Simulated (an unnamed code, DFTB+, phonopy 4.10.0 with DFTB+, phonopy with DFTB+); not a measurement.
# PN (Fm-3m once relaxed): a ladder of cost for phonons, part 2 of 2

Aim: how near do cheap force models come to DFT for the phonons of PN (Fm-3m once relaxed)?

unnamed code; DFT LDA, scalar-relativistic, plane waves, PAW (first level; the others are named where they enter).

So far, highest frequency (cm⁻¹): step 8 (force constants by phonopy, DFTB+ GFN1-xTB) 653.

The structure was built from a prototype and need not be the compound's stable phase.

## 11. Forces on displaced supercells, DFTB+ GFN1-xTB (own cell)

Contents of forces.py:

```python
import os
import numpy as np
from ase.io import read, write
from ase.units import Rydberg
from ase.calculators.dftb import Dftb
from glob import glob

def calculator(label):
    return Dftb(label=label, directory=label, kpts={'size': (4, 4, 4), 'gamma': True}, Hamiltonian_='xTB', Hamiltonian_Method='GFN1-xTB', Hamiltonian_SCCTolerance=1e-8, Hamiltonian_MaxSCCIterations=200, Hamiltonian_Filling='Fermi { Temperature [K] = 1160 }', Hamiltonian_Mixer='Broyden { MixingParameter = 0.1 }')

forces = []
for name in sorted(glob('POSCAR-*')):
    atoms = read(name, format='vasp')
    atoms.calc = calculator(name.replace('POSCAR', 'disp'))
    forces.append(atoms.get_forces())
    print(name, 'energy', round(atoms.get_potential_energy(), 6), 'eV  largest force', round(float(abs(forces[-1]).max()), 5), 'eV/A', flush=True)
np.save('forces.npy', np.array(forces))
```

Contents of POSCAR:

```
P  N 
 1.0000000000000000
     1.5273770275947125    0.8818315213691910    2.4941962475298300
    -1.5273770275947136    0.8818315213691909    2.4941962475298305
     0.0000000000000000   -1.7636630927383872    2.4941962298521618
 P   N  
   1   1
Direct
  0.5000000000000002  0.4999999999999999  0.4999999999999998
  0.0000000000000000 -0.0000000000000000 -0.0000000000000000
```

Contents of displace.py:

```python
import phonopy
from phonopy.interface.calculator import read_crystal_structure, write_supercells_with_displacements
cell, info = read_crystal_structure('POSCAR', interface_mode='vasp')
ph = phonopy.Phonopy(cell, supercell_matrix=[3, 3, 3], primitive_matrix='P')
ph.generate_displacements(distance=0.01)
write_supercells_with_displacements('vasp', ph.supercell, ph.supercells_with_displacements)
ph.save('phonopy_disp.yaml')
print(len(ph.supercells_with_displacements), 'displaced supercells of', len(ph.supercell), 'atoms')
```

The run is started by

```console
$ python displace.py
$ OMP_NUM_THREADS=2 python forces.py
```

The largest force components lie between 0.019 and 0.027 eV/Å.

## 12. From forces to phonons, DFTB+ GFN1-xTB (own cell)

Contents of phonons.py:

```python
import numpy as np
import phonopy

ph = phonopy.load('phonopy_disp.yaml', produce_fc=False, is_nac=False)
f = np.load('forces.npy')
ph.forces = f - f.mean(axis=1, keepdims=True)
ph.produce_force_constants()
ph.symmetrize_force_constants()
ph.run_mesh([3, 3, 3], is_gamma_center=True)
m = ph.get_mesh_dict()
for q, w, x in zip(m['qpoints'], m['weights'], m['frequencies']):
    print('q', np.round(q, 4), 'weight', w, 'THz', np.round(x, 3))
ph.run_mesh([15, 15, 15], is_gamma_center=True)
ph.run_thermal_properties(temperatures=[100, 300], cutoff_frequency=0.05)
for t, F, S, C in zip(*ph.thermal_properties.thermal_properties):
    print(f'T {t:.0f} K  F {F:.3f} kJ/mol  S {S:.3f} J/K/mol  Cv {C:.3f} J/K/mol')
```

The run is started by

```console
$ python phonons.py
```

Numbers from this step:

```
share of modes beyond 3i cm⁻¹ on the dense interpolated mesh       : 0.4025
lowest frequency on the path                                       : -562.4 cm⁻¹
highest optical zone-centre mode (no LO-TO term)                   : -495.9 cm⁻¹
lowest optical zone-centre mode                                    : -495.9 cm⁻¹
lowest mode on the q mesh (acoustic ones at the zone centre apart) : -495.9 cm⁻¹
```

No LO-TO term; unit eigenvectors of the mass-weighted matrix. Modes at Γ, with each element's share of the kinetic energy (negative means imaginary):

| mode | frequency (cm⁻¹) | symmetry | P % | N % |
| --- | --- | --- | --- | --- |
| 1 | -495.9 | T1u | 31 | 69 |
| 2 | -495.9 | T1u | 31 | 69 |
| 3 | -495.9 | T1u | 31 | 69 |
| 4 | 0.0 | T1u | 69 | 31 |
| 5 | 0.0 | T1u | 69 | 31 |
| 6 | 0.0 | T1u | 69 | 31 |

Frequencies (cm⁻¹) at each irreducible wavevector; negative means imaginary. Frequencies by wavevector:

| q (fractions) | star | mode 1 | mode 2 | mode 3 | mode 4 | mode 5 | mode 6 |
| --- | --- | --- | --- | --- | --- | --- | --- |
| 0 0 0 | 1 | -495.9 | -495.9 | -495.9 | 0 | 0 | 0 |
| 0.3333 0 0 | 8 | 46.09 | 46.09 | 253.7 | 253.7 | 283.8 | 574.9 |
| 0.3333 0.3333 0 | 6 | -474.2 | -474.2 | -193 | 74.6 | 74.6 | 373.3 |
| -0.3333 0.3333 0 | 12 | -489.1 | -183.8 | 154.9 | 240.4 | 285.6 | 388.5 |

Phonopy, no LO-TO term. The phonon branches at the labelled points (cm⁻¹):

| point | branch 1 | branch 2 | branch 3 | branch 4 | branch 5 | branch 6 |
| --- | --- | --- | --- | --- | --- | --- |
| Γ | -496 | -496 | -496 | 0 | 0 | 0 |
| halfway | -439 | -439 | -91 | -91 | 200 | 444 |
| X | -562 | -514 | -514 | -30 | -30 | 179 |
| halfway | -553 | -464 | -422 | 83 | 93 | 184 |
| U | -523 | -322 | 112 | 174 | 180 | 225 |
| jump to K | -523 | -322 | 112 | 174 | 180 | 225 |
| halfway | -384 | -167 | 32 | 270 | 275 | 510 |
| Γ | -496 | -496 | -496 | 0 | 0 | 0 |
| halfway | -208 | -208 | 93 | 93 | 142 | 421 |
| L | 163 | 163 | 372 | 372 | 453 | 643 |
| halfway | -275 | -229 | 207 | 252 | 354 | 490 |
| W | -495 | -495 | 75 | 75 | 234 | 404 |
| halfway | -544 | -489 | -268 | -106 | 177 | 221 |
| X | -562 | -514 | -514 | -30 | -30 | 179 |

The phonon density of states has structure finer than the step of the table below, so its rows give means over 50 cm⁻¹, whole bins alone (the curve runs from -571 to 672 cm⁻¹). Peaks (cm⁻¹: height): N -414.7: 0.00618, 328.3: 0.00464, 461.2: 0.00338; P -117.5: 0.00503, 109.3: 0.00753.

Phonopy on the run's constants, 21x21x21 mesh, Gaussian sigma 8.9 cm-1. Phonon density of states against wavenumber; means over each step; values in 1/cm⁻¹/cell:

| wavenumber (cm⁻¹) | N | P |
| --- | --- | --- |
| -500 | 0.00318 | 5.9e-4 |
| -450 | 0.00555 | 0.00118 |
| -400 | 0.00556 | 0.00127 |
| -350 | 0.00380 | 0.00113 |
| -300 | 0.00277 | 0.00121 |
| -250 | 0.00183 | 0.00114 |
| -200 | 0.00158 | 0.00177 |
| -150 | 0.00128 | 0.00359 |
| -100 | 0.00129 | 0.00481 |
| -50 | 7.0e-4 | 0.00288 |
| 0 | 2.3e-4 | 0.00107 |
| 50 | 9.5e-4 | 0.00415 |
| 100 | 0.00137 | 0.00617 |
| 150 | 0.00224 | 0.00654 |
| 200 | 0.00286 | 0.00573 |
| 250 | 0.00347 | 0.00475 |
| 300 | 0.00408 | 0.00429 |
| 350 | 0.00401 | 0.00401 |
| 400 | 0.00267 | 0.00184 |
| 450 | 0.00303 | 8.1e-4 |
| 500 | 0.00296 | 4.6e-4 |
| 550 | 0.00248 | 3.4e-4 |
| 600 | 0.00120 | 1.3e-4 |

The thermal lines of the log leave the imaginary modes out and are not taken as results.

The highest mode goes from 541 cm⁻¹ in the first level to 643 cm⁻¹, in a cell 2.5 % larger.

## 13. The two compared: unnamed-code LDA and DFTB+ GFN1-xTB (own cell)

Modes are paired by rank here, not by symmetry.

Worked out from the results:

| Property | Result |
| --- | --- |
| root-mean-square difference | 70.49 cm⁻¹ |
| largest difference | 160.9 cm⁻¹ |
| root-mean-square difference on the path | 105.2 cm⁻¹ |
| largest difference on the path | 353.6 cm⁻¹ |

The 12 of 21 modes that differ most. Frequencies side by side:

| q (reciprocal lattice) | mode | unnamed-code LDA (cm⁻¹) | DFTB+ GFN1-xTB (own cell) (cm⁻¹) |
| --- | --- | --- | --- |
| 0 0 0 | 1 | -550.6 | -495.9 |
| 0 0 0 | 2 | -550.6 | -495.9 |
| 0 0 0 | 3 | -550.6 | -495.9 |
| 0 0 0.3333 | 1 | -41.71 | 46.09 |
| 0 0 0.3333 | 2 | -41.71 | 46.09 |
| 0 0 0.3333 | 6 | 469.9 | 574.9 |
| 0 0.3333 0.3333 | 3 | -277.3 | -193 |
| 0 0.3333 0.3333 | 4 | 235.5 | 74.6 |
| 0 0.3333 0.3333 | 5 | 235.5 | 74.6 |
| 0 0.3333 0.3333 | 6 | 414 | 373.3 |
| 0 0.3333 -0.3333 | 2 | -231 | -183.8 |
| 0 0.3333 -0.3333 | 5 | 342.2 | 285.6 |

Lines: unnamed-code LDA. Phonon branches along the path, in cm⁻¹:

| point | branch 1 | branch 2 | branch 3 | branch 4 | branch 5 | branch 6 |
| --- | --- | --- | --- | --- | --- | --- |
| Γ | -551 | -551 | -551 | 0 | 0 | 0 |
| halfway | -439 | -439 | 96 | 181 | 181 | 372 |
| X | -526 | -495 | -495 | 220 | 220 | 363 |
| halfway | -519 | -454 | -431 | 224 | 244 | 365 |
| U | -494 | -338 | -242 | 245 | 321 | 360 |
| K | -494 | -338 | -242 | 245 | 321 | 360 |
| halfway | -368 | -78 | 139 | 226 | 238 | 400 |
| Γ | -551 | -551 | -551 | 0 | 0 | 0 |
| halfway | -254 | -254 | -66 | 117 | 117 | 325 |
| L | 162 | 162 | 371 | 371 | 417 | 541 |
| halfway | -285 | -278 | 266 | 310 | 330 | 459 |
| W | -468 | -468 | 203 | 289 | 297 | 297 |
| halfway | -512 | -466 | -329 | 220 | 270 | 360 |
| X | -526 | -495 | -495 | 220 | 220 | 363 |

The same for DFTB+ GFN1-xTB (own cell):

| point | branch 1 | branch 2 | branch 3 | branch 4 | branch 5 | branch 6 |
| --- | --- | --- | --- | --- | --- | --- |
| Γ | -496 | -496 | -496 | 0 | 0 | 0 |
| X | -562 | -514 | -514 | -30 | -30 | 179 |
| U | -523 | -322 | 112 | 174 | 180 | 225 |
| K | -523 | -322 | 112 | 174 | 180 | 225 |
| Γ | -496 | -496 | -496 | 0 | 0 | 0 |
| L | 163 | 163 | 372 | 372 | 453 | 643 |
| W | -495 | -495 | 75 | 75 | 234 | 404 |
| X | -562 | -514 | -514 | -30 | -30 | 179 |

Differences on the mesh leave out the acoustic modes at Γ and count each listed wavevector once.

The largest difference on the solved modes is 160.9 cm⁻¹, 29 % of the first level's largest frequency in size, between 236 and 75 cm⁻¹ as paired by rank; along the path, away from Γ and branch by branch, the interpolated bands part by up to 354 cm⁻¹.

## 14. Forces on displaced supercells, DFTB+ GFN2-xTB

Extended tight binding keeps a minimal basis and fitted matrix elements, to save cost against DFT; its parameters were fitted to molecules.

This step: GFN2-xTB tight binding, periodic (DFTB+ 25.1).

forces.py, as its differences from that of step 11:

```diff
@@ -8,3 +8,3 @@
 def calculator(label):
-    return Dftb(label=label, directory=label, kpts={'size': (4, 4, 4), 'gamma': True}, Hamiltonian_='xTB', Hamiltonian_Method='GFN1-xTB', Hamiltonian_SCCTolerance=1e-8, Hamiltonian_MaxSCCIterations=200, Hamiltonian_Filling='Fermi { Temperature [K] = 1160 }', Hamiltonian_Mixer='Broyden { MixingParameter = 0.1 }')
+    return Dftb(label=label, directory=label, kpts={'size': (4, 4, 4), 'gamma': True}, Hamiltonian_='xTB', Hamiltonian_Method='GFN2-xTB', Hamiltonian_SCCTolerance=1e-8, Hamiltonian_MaxSCCIterations=200, Hamiltonian_Filling='Fermi { Temperature [K] = 1160 }', Hamiltonian_Mixer='Broyden { MixingParameter = 0.1 }')
```

Contents of POSCAR:

```
P  N 
 1.0000000000000000
     1.5149377642230490    0.8746497244586841    2.4738830101505882
    -1.5149377642230490    0.8746497244586841    2.4738830101505882
     0.0000000000000000   -1.7492994534804367    2.4738830085373000
 P   N  
   1   1
Direct
  0.5000000000000001  0.4999999999999999  0.5000000000000001
  0.0000000000000000 -0.0000000000000000  0.0000000000000000
```

displace.py is that of step 11.

The run is started by

```console
$ python displace.py
$ OMP_NUM_THREADS=2 python forces.py
```

The largest force components lie between 0.040 and 0.057 eV/Å.

## 15. Force constants by phonopy, DFTB+ GFN2-xTB

phonons.py is that of step 12.

The run is started by

```console
$ python phonons.py
```

Worked out from the results:

| Quantity | Value |
| --- | --- |
| share of modes beyond 3i cm⁻¹ on the dense interpolated mesh | 0.5358 |
| lowest frequency on the path | -762.0 cm⁻¹ |
| highest optical zone-centre mode (no LO-TO term) | -745.2 cm⁻¹ |
| lowest optical zone-centre mode | -745.2 cm⁻¹ |
| lowest mode on the q mesh (acoustic ones at the zone centre apart) | -745.2 cm⁻¹ |

No LO-TO term; unit eigenvectors of the mass-weighted matrix. The modes at Γ (shares of kinetic energy by element, %) (negative means imaginary):

| mode | frequency (cm⁻¹) | symmetry | P % | N % |
| --- | --- | --- | --- | --- |
| 1 | -745.2 | T1u | 31 | 69 |
| 2 | -745.2 | T1u | 31 | 69 |
| 3 | -745.2 | T1u | 31 | 69 |
| 4 | 0.0 | T1u | 69 | 31 |
| 5 | 0.0 | T1u | 69 | 31 |
| 6 | 0.0 | T1u | 69 | 31 |

Frequencies (cm⁻¹) at each irreducible wavevector; negative means imaginary. Frequencies by wavevector:

| q (fractions) | star | mode 1 | mode 2 | mode 3 | mode 4 | mode 5 | mode 6 |
| --- | --- | --- | --- | --- | --- | --- | --- |
| 0 0 0 | 1 | -745.2 | -745.2 | -745.2 | 0 | 0 | 0 |
| 0.3333 0 0 | 8 | -213.9 | -213.9 | -140.8 | 152 | 152 | 371.1 |
| 0.3333 0.3333 0 | 6 | -671.7 | -671.7 | -436.2 | 105.9 | 105.9 | 311.7 |
| -0.3333 0.3333 0 | 12 | -698.2 | -329 | -238.5 | 178.4 | 222.9 | 286.4 |

The thermal lines of the log leave the imaginary modes out and are not taken as results.

The highest mode goes from 541 cm⁻¹ in the first level to 456 cm⁻¹ in the same cell, which was relaxed with LDA and not with GFN2-xTB.

## 16. The two compared: unnamed-code LDA and DFTB+ GFN2-xTB

Numbers from this step:

```
root-mean-square difference             : 190.6 cm⁻¹
largest difference                      : 392.1 cm⁻¹
root-mean-square difference on the path : 188.5 cm⁻¹
largest difference on the path          : 429 cm⁻¹
```

The 12 of 21 modes that differ most. Frequencies side by side:

| q (reciprocal lattice) | mode | unnamed-code LDA (cm⁻¹) | DFTB+ GFN2-xTB (cm⁻¹) |
| --- | --- | --- | --- |
| 0 0 0 | 1 | -550.6 | -745.2 |
| 0 0 0 | 2 | -550.6 | -745.2 |
| 0 0 0 | 3 | -550.6 | -745.2 |
| 0 0 0.3333 | 1 | -41.71 | -213.9 |
| 0 0 0.3333 | 2 | -41.71 | -213.9 |
| 0 0 0.3333 | 3 | 251.3 | -140.8 |
| 0 0.3333 0.3333 | 1 | -459.4 | -671.7 |
| 0 0.3333 0.3333 | 2 | -459.4 | -671.7 |
| 0 0.3333 0.3333 | 3 | -277.3 | -436.2 |
| 0 0.3333 0.3333 | 4 | 235.5 | 105.9 |
| 0 0.3333 -0.3333 | 1 | -461.9 | -698.2 |
| 0 0.3333 -0.3333 | 3 | 143.9 | -238.5 |

Lines: unnamed-code LDA. Phonon branches along the path, in cm⁻¹:

| point | branch 1 | branch 2 | branch 3 | branch 4 | branch 5 | branch 6 |
| --- | --- | --- | --- | --- | --- | --- |
| Γ | -551 | -551 | -551 | 0 | 0 | 0 |
| halfway | -439 | -439 | 96 | 181 | 181 | 372 |
| X | -526 | -495 | -495 | 220 | 220 | 363 |
| halfway | -519 | -454 | -431 | 224 | 244 | 365 |
| U | -494 | -338 | -242 | 245 | 321 | 360 |
| K | -494 | -338 | -242 | 245 | 321 | 360 |
| halfway | -368 | -78 | 139 | 226 | 238 | 400 |
| Γ | -551 | -551 | -551 | 0 | 0 | 0 |
| halfway | -254 | -254 | -66 | 117 | 117 | 325 |
| L | 162 | 162 | 371 | 371 | 417 | 541 |
| halfway | -285 | -278 | 266 | 310 | 330 | 459 |
| W | -468 | -468 | 203 | 289 | 297 | 297 |
| halfway | -512 | -466 | -329 | 220 | 270 | 360 |
| X | -526 | -495 | -495 | 220 | 220 | 363 |

The same for DFTB+ GFN2-xTB:

| point | branch 1 | branch 2 | branch 3 | branch 4 | branch 5 | branch 6 |
| --- | --- | --- | --- | --- | --- | --- |
| Γ | -745 | -745 | -745 | 0 | 0 | 0 |
| X | -762 | -694 | -694 | -77 | -77 | 187 |
| U | -730 | -476 | -432 | 99 | 197 | 235 |
| K | -730 | -476 | -432 | 99 | 197 | 235 |
| Γ | -745 | -745 | -745 | 0 | 0 | 0 |
| L | 13 | 13 | 358 | 374 | 374 | 449 |
| W | -693 | -693 | 108 | 108 | 183 | 219 |
| X | -762 | -694 | -694 | -77 | -77 | 187 |

Differences on the mesh leave out the acoustic modes at Γ and count each listed wavevector once.

The largest difference on the solved modes is 392.1 cm⁻¹, 71 % of the first level's largest frequency in size, between 251 and 141i cm⁻¹ as paired by rank.

## 17. The ladder

Results and cost are set side by side.

No LO-TO term in any row. Ladder, by row:

| level | volume (Å³/atom) | highest (cm⁻¹) | mean of the real modes (cm⁻¹) | deepest imaginary point, path included (cm⁻¹; 0: none) | zero-point energy (eV/cell) | CPU time (s) |
| --- | --- | --- | --- | --- | --- | --- |
| unnamed-code LDA | 9.834 | 541.2 | 284.7 | -550.6 | – | 104.1 |
| DFTB+ GFN1-xTB | 9.834 | 653.3 | 277.3 | -585.9 | – | – |
| DFTB+ GFN1-xTB (own cell) | 10.08 | 643.4 | 267.4 | -562.4 | – | – |
| DFTB+ GFN2-xTB | 9.834 | 456.5 | 234 | -762 | – | – |

The highest mode spans 456.5 to 653.3 cm⁻¹ over the rows.

## 18. What came out

```
space group after relaxation                                                     : Fm-3m
volume per atom                                                                  : 9.83 Å³
gap on the k-mesh                                                                : 0.234 eV
highest optical zone-centre mode (no LO-TO term) (first level)                   : -550.6 cm⁻¹
lowest mode on the q mesh (acoustic ones at the zone centre apart) (first level) : -550.6 cm⁻¹
highest frequency, unnamed-code LDA                                                    : 541.2 cm⁻¹
highest frequency, DFTB+ GFN1-xTB                                                : 653.3 cm⁻¹
highest frequency, DFTB+ GFN1-xTB (own cell)                                     : 643.4 cm⁻¹
highest frequency, DFTB+ GFN2-xTB                                                : 456.5 cm⁻¹
```

What this shows: In the first level's cell, DFTB+ GFN1-xTB misses unnamed-code LDA by 19 %, and DFTB+ GFN2-xTB, the farthest, misses it by 35 % of its largest frequency in size (root mean square). Each in its own relaxed cell, DFTB+ GFN1-xTB misses unnamed-code LDA by 13 % of its largest frequency in size (root mean square). With unnamed-code LDA, PN is unstable, with a mode at 551i cm⁻¹, and its spectrum reaches 541 cm⁻¹, short of the longitudinal optical modes, which need the LO-TO term. Imaginary modes count as negative numbers here; near zero a small change of the force constants moves a frequency far, so these shares overstate differences in soft modes and another measure could rank the levels otherwise. Where modes are paired by rank, a crossing of modes can hide larger changes than these shares show. No LO-TO term was added to the displaced-cell results, so polar modes near Γ lack their splitting. Fitted and semiempirical models are trusted only near the systems that they were fitted to. These are harmonic frequencies at zero temperature: anharmonic shifts and linewidths and thermal expansion are left out. The structure is a hypothetical one, built on a prototype.

[Host names and launcher messages were left out of these logs when they were recorded.]

[Logs are printed without paths, hosts, clocks, repeated set-up lines and the standing remarks that a program may print on its own settings, such as how far it seeks lower states.]

[Hosts, paths, dates, database ids (printed as entryN), source tags and the programs' standing remarks are cut or masked in the printed files.]
